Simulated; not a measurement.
# CdInCl3 (model cell, started as cubic perovskite with Cd in the octahedra): phonon inputs changed, part 2 of 2

Wanted: the effect of changed and faulty phonon settings on CdInCl3 (model cell, started as cubic perovskite with Cd in the octahedra).

DFT PBEsol, scalar-relativistic, plane waves, PAW; PAW set soft_1.

So far, highest frequency on the path or at a solved wavevector (cm⁻¹): step 3 (phonons on a q mesh) 313.

The structure was built from a prototype and need not be the compound's stable phase.

**4. Test: three SCF iterations**

The change under test: three SCF iterations. The ground state may not be reached. Against the base run the input also has no typed dielectric and Born tensors and no q mesh.

input.yaml reads:

```yaml
crystal:
  lattice:
    - [5.1238010624, 0.0, 0.0]
    - [0.0, 5.1238010624, 0.0]
    - [0.0, 0.0, 5.1238010624]
  atoms:
    - { symbol: In, position: [0.0, 0.0, 0.0] }
    - { symbol: Cd, position: [0.5, 0.5, 0.5] }
    - { symbol: Cl, position: [0.5, 0.5, 0.0] }
    - { symbol: Cl, position: [0.5, 0.0, 0.5] }
    - { symbol: Cl, position: [0.0, 0.5, 0.5] }
kpoints:
  mp_grid: { grid: [6, 6, 6] }
hamiltonian:
  xc: pbesol
  pseudopotentials: { kind: paw, paw: { folder: soft_1 }, xc_functional: pbe }
scf:
  occupations: { method: fixed }
  max_iter: 3
output:
  eigenvalues: true
phonons:
  method: dfpt
```

Run with:

```bash
$ dft run input.yaml --threads 4 --pin off --max-ram 16384MiB --backend cpu --events-out ev --progress --plain --runs-dir out
```

Numbers of over 12 decimals in the logs are rounded to 6 here.

The program printed:

```text
zone centre: on kpoints.mp_grid the ground state, and the responses unless they are solved on pairs of k-points, stand on 64 of the mesh's 216 k-points, reduced under 8 symmetry operations, with k and −k counted as one. Each operation leaves every solved displacement unchanged or reverses it
Engine: dft, aarch64-unknown-linux-gnu
Pseudopotentials: kind: paw
Pseudopotential: In, paw, valence charge 13, recommended cutoff 420 eV (normal), soft_1/In.paw
Pseudopotential: Cd, paw, valence charge 20, recommended cutoff 420 eV (normal), soft_1/Cd.paw
Pseudopotential: Cl, paw, valence charge 7, recommended cutoff 420 eV (normal), soft_1/Cl.paw
Functional definition: PBEsol
  exchange = pbesol_x
  correlation = pbesol_c
Crystal: 5 atoms, lattice volume = 134.517 Å³
Basis set: ecut = 420 eV, 2601 PW (Γ), exchange–correlation on 72×72×72 points (8 copies of the dense FFT grid, shifted against one another)
Bands: 33, of which v1, the nominal top of the filled ones, is band 27 counted from 1 (26 counted from 0)
Symmetry: 48 space group operations
k-points: 64 of 216 (irreducible under 8 space group operations)
Non-local potential: In, projectors of the file, l = 0: 2, l = 1: 2, l = 2: 2, l = 3: 1
Non-local potential: Cd, projectors of the file, l = 0: 3, l = 1: 2, l = 2: 2, l = 3: 1
Non-local potential: Cl, projectors of the file, l = 0: 2, l = 1: 2, l = 2: 1
PAW form: soft (Blöchl's): semilocal exchange-correlation on the pseudo side does not see the compensation charge
PAW frozen core: In, regenerated for the run's functional, and the local potential with it (the file was generated under x = pbe(κ = 0.804, μ = 0.219515), c = pbe(β = 0.066725))
PAW frozen core: Cd, regenerated for the run's functional, and the local potential with it (the file was generated under x = pbe(κ = 0.804, μ = 0.219515), c = pbe(β = 0.066725))
PAW frozen core: Cl, regenerated for the run's functional, and the local potential with it (the file was generated under x = pbe(κ = 0.804, μ = 0.219515), c = pbe(β = 0.066725))
PAW one-centre angular grid: In, 590 points (default); XC on 64 Gauss nodes
PAW one-centre angular grid: Cd, 590 points (default); XC on 64 Gauss nodes
PAW one-centre angular grid: Cl, 110 points (default); XC on 64 Gauss nodes
Initial density: superposition of atomic densities (chi_scale 0.1, normalization cell, long waves kept (reshape's long-wave potential 0.01 eV rms))
Initial wavefunctions: pseudopotential atomic-orbital guess
Functional: x = pbesol(κ = 0.804, μ = 0.123457), c = pbesol(β = 0.046)
SCF iter   1: F=—  HF=-16898.003200 eV  |F-HF|=—  |Δ(HF+E_count)|=         —  Δρ=5.13e-2  dr2=3.95e0  ethr=3.10e-3  ⟨swp⟩=11.2  Hψ=22590  notcnv=0
preconditioner: auto → Resta (q_TF=auto, 2.343 Å⁻¹)  ε∞=3.7  [insulator: Δε(μ)=1.014 eV  Ē_g=13.192 eV  n_scr=26 (ndim 8)  ℏωp=21.7 eV  f_vac=0.015  ε∞_Penn≈3.7]
SCF iter   2: F=—  HF=-16896.562049 eV  |F-HF|=—  |Δ(HF+E_count)|=    1.44e0  Δρ=1.32e-2  dr2=2.48e-1  ethr=3.10e-3  ⟨swp⟩=9.6  Hψ=16566  notcnv=0
SCF iter   3: F=—  HF=-16896.486644 eV  |F-HF|=—  |Δ(HF+E_count)|=   7.54e-2  Δρ=5.50e-3  dr2=3.50e-2  ethr=4.60e-4  ⟨swp⟩=7.2  Hψ=15144  notcnv=0
Error: did not converge after 3 iterations: dr2 = 3.50e-2 (threshold 1.00e-10), under the density mixer `msr1`, which `scf.mixing.algorithm: auto` chose by the deck's other keys (type `scf.mixing.algorithm: msr1` to keep it); at k-index 0, counted from 0 in this SCF's own list of k-points, the highest band that the last eigensolve's fill by count filled, 2.898490 eV, and the lowest that it left empty, 5.622218 eV, la [...]
```

The job ended after 4 s (4 threads of Arm Neoverse V2, shared host; peak memory 0.51 GiB).

The run stopped without converging, so none of its numbers is a property of the system.

The program's message: “did not converge after 3 iterations: dr2 = 3.50e-2 (threshold 1.00e-10), under the density mixer `msr1`, which `scf.mixing.algorithm: auto` chose by the deck's other keys (type `scf.mixing.algorithm: …”

The fault put into the input: too few SCF iterations.

**5. Test: a typed displacement of 0.002 Å**

The change under test: a typed displacement of 0.002 Å. A short step drowns in force noise and a long one picks up anharmonic terms. Against the base run the input also has finite displacements, to which this key belongs, in place of linear response, in the unit cell and no typed dielectric and Born tensors.

Edit input.yaml of step 4 so:

```diff
@@ -18,3 +18,2 @@
   occupations: { method: fixed }
-  max_iter: 3
 output:
@@ -22,2 +21,4 @@
 phonons:
-  method: dfpt
+  method: fd
+  supercell: [1, 1, 1]
+  amplitude: 0.002
```

The program printed:

```text
[...]
Crystal: 5 atoms, lattice volume = 134.517 Å³
Basis set: ecut = 420 eV, 2601 PW (Γ), exchange–correlation on 72×72×72 points (8 copies of the dense FFT grid, shifted against one another)
Bands: 33, of which v1, the nominal top of the filled ones, is band 27 counted from 1 (26 counted from 0)
Symmetry: 48 space group operations
k-points: 20 of 216
[...]
SCF iter   1: F=—  HF=-16897.999130 eV  |F-HF|=—  |Δ(HF+E_count)|=         —  Δρ=5.12e-2  dr2=3.92e0  ethr=3.10e-3  ⟨swp⟩=4.8  Hψ=2312  notcnv=0  defer=63
[...]
SCF iter  11: F=-16896.479211 eV  HF=-16896.479211 eV  |F-HF|=2.55e-11  |Δ(HF+E_count)|=  1.13e-10  Δρ=1.47e-7  dr2=2.35e-11  ethr=1.00e-12  ⟨swp⟩=13.7  Hψ=3806  notcnv=0
SCF 1 converged in 11 iterations: F = -16896.479211 eV  dr2 = 2.35e-11
[...]
Symmetry: 6 space group operations
k-points: 32 of 216 (time reversal used)
[...]
iter 1 solved again at ethr=5.30e-8 eV; its pass at ethr=3.10e-3 eV (dr2=2.86e-5 eV) is discarded
[...]
SCF iter   7: F=-16896.479212 eV  HF=-16896.479212 eV  |F-HF|=0.00e0  |Δ(HF+E_count)|=    0.00e0  Δρ=3.69e-8  dr2=1.74e-12  ethr=1.00e-12  ⟨swp⟩=6.0  Hψ=4578  notcnv=0
SCF 2 converged in 7 iterations: F = -16896.479212 eV  dr2 = 1.74e-12
[...]
SCF iter   1: F=—  HF=-16896.479100 eV  |F-HF|=—  |Δ(HF+E_count)|=         —  Δρ=1.61e-4  dr2=3.46e-5  ethr=1.77e-8  ⟨swp⟩=3.0  Hψ=4648  notcnv=0  defer=66
eigensolver tolerance schedule calibrated: the retry pair's looser diagonalisation under-reported the residual by θ = 0.72 (0.14/decade); ethr = c·dr2/N_el runs at the constant in force after the calibration composes with the one it found (an armed cap, an earlier calibration), c = 5.3e-2
SCF iter   2: F=—  HF=-16896.479214 eV  |F-HF|=—  |Δ(HF+E_count)|=   1.14e-4  Δρ=6.54e-5  dr2=3.72e-6  ethr=1.77e-8  ⟨swp⟩=2.2  Hψ=1810  notcnv=0  defer=60
[...]
SCF iter   7: F=-16896.479203 eV  HF=-16896.479203 eV  |F-HF|=3.64e-12  |Δ(HF+E_count)|=  1.46e-11  Δρ=3.60e-8  dr2=1.84e-12  ethr=1.00e-12  ⟨swp⟩=6.0  Hψ=4572  notcnv=0
SCF 3 converged in 7 iterations: F = -16896.479203 eV  dr2 = 1.84e-12
Symmetry: 2 space group operations
k-points: 68 of 216 (time reversal used)
[...]
SCF iter   7: F=-16896.479206 eV  HF=-16896.479206 eV  |F-HF|=0.00e0  |Δ(HF+E_count)|=  3.64e-12  Δρ=4.82e-8  dr2=3.68e-12  ethr=1.00e-12  ⟨swp⟩=5.4  Hψ=10680  notcnv=0
SCF 4 converged in 7 iterations: F = -16896.479206 eV  dr2 = 3.68e-12
SCF converged after 11 iterations
Free energy (F): -16896.479211 eV
[...]
Internal energy: -16896.479211 eV  (E = F + TS)
E sigma→0 (E₀):  -16896.479211 eV
Fermi energy:    3.915982 eV
[...]
--- Band table (eV; the first three rows and the last of 20) ---
  k-point 0: bands = [... 23 lower, 2.8508, 2.9131, 2.9131, 2.9131, 5.7042, 9.7165, 9.7165, 9.7165, ... 2 higher]
  k-point 1: bands = [... 23 lower, 2.8115, 2.9085, 2.9085, 3.0922, 6.2750, 8.9593, 9.4883, 9.4883, ... 2 higher]
  k-point 2: bands = [... 23 lower, 2.7237, 2.9376, 2.9376, 3.5544, 7.5691, 7.9360, 9.1346, 9.1346, ... 2 higher]
  k-point 19: bands = [... 23 lower, 3.5251, 3.5251, 3.9160, 3.9160, 9.4618, 9.4618, 9.4618, 10.0811, ... 2 higher]
--- Phonons: 3 displaced members + reference (amplitude 0.002 Å, Σ member SCF iterations 21) ---
  symmetry images taken by strict's conditions (phonons.symmetry_images: auto; settled by no image being taken that strict refuses)
  ASR residual: 7.800e-4 → 0.000e0 eV/Å²; symmetrization residual: 2.937e-4 eV/Å²
  largest component of a force at the reference: 8.4e-29 eV/Å
  ASR residual per site (eV/Å²): 3.76e-4 7.80e-4 3.88e-4 3.88e-4 3.88e-4
[...]
```

Wall time 12 s (4 threads); peak memory 0.55 GiB; 43 s of CPU time.

Numbers from this step:

- sum-rule residual before enforcement: 7.80e-4 eV/Å²
- highest optical mode at the zone centre (no LO-TO term): 265.3 cm⁻¹
- lowest optical zone-centre mode: -56.46 cm⁻¹

Without the LO-TO term. Patterns of degenerate modes are one choice out of their space. The modes at Γ (shares of kinetic energy by element, %) (negative means imaginary):

| mode | frequency (cm⁻¹) | symmetry | In % | Cd % | Cl % |
| --- | --- | --- | --- | --- | --- |
| 1 | -56.5 | T1u | 48 | 0 | 52 |
| 2 | -56.5 | T1u | 48 | 0 | 52 |
| 3 | -56.5 | T1u | 48 | 0 | 52 |
| 4 | 0.0 | acoustic | 34 | 34 | 32 |
| 5 | 0.0 | acoustic | 34 | 34 | 32 |
| 6 | 0.0 | acoustic | 34 | 34 | 32 |
| 7 | 36.1 | T2u | 0 | 0 | 100 |
| 8 | 36.1 | T2u | 0 | 0 | 100 |
| 9 | 36.1 | T2u | 0 | 0 | 100 |
| 10 | 53.2 | T1u | 18 | 53 | 29 |
| 11 | 53.2 | T1u | 18 | 53 | 29 |
| 12 | 53.2 | T1u | 18 | 53 | 29 |
| 13 | 265.3 | T1u | 0 | 13 | 87 |
| 14 | 265.3 | T1u | 0 | 13 | 87 |
| 15 | 265.3 | T1u | 0 | 13 | 87 |

With finite displacements and a typed displacement of 0.002 Å in place of linear response, the modes at Γ move by less than 0.1 cm⁻¹.

**6. What came out**

| Property | Result |
| --- | --- |
| highest optical mode at the zone centre (no LO-TO term), base | 265 cm⁻¹ |
| lowest optical zone-centre mode, base | -56.5 cm⁻¹ |
| highest optical mode at the zone centre (no LO-TO term), a typed displacement of 0.002 Å | 265 cm⁻¹ |
| lowest optical zone-centre mode, a typed displacement of 0.002 Å | -56.5 cm⁻¹ |

With three SCF iterations the run did not converge: too few SCF iterations. With finite displacements and a typed displacement of 0.002 Å in place of linear response, the modes at Γ move by less than 0.1 cm⁻¹. The base run itself has imaginary modes: it ran to its end, but the structure is not a minimum. The PAW files were made for PBE and serve the other functionals too. The starting cell was built on a prototype and not taken from a measurement, so the phase need not exist. These are harmonic frequencies at zero temperature: anharmonic shifts, linewidths and thermal expansion are left out.

[Logs are printed without paths, hosts, clocks, repeated set-up lines and the standing remarks that a program may print on its own settings, such as how far it seeks lower states.]

[Hosts, paths, dates, database ids (printed as entryN), source tags and the programs' standing remarks are cut or masked in the printed files.]
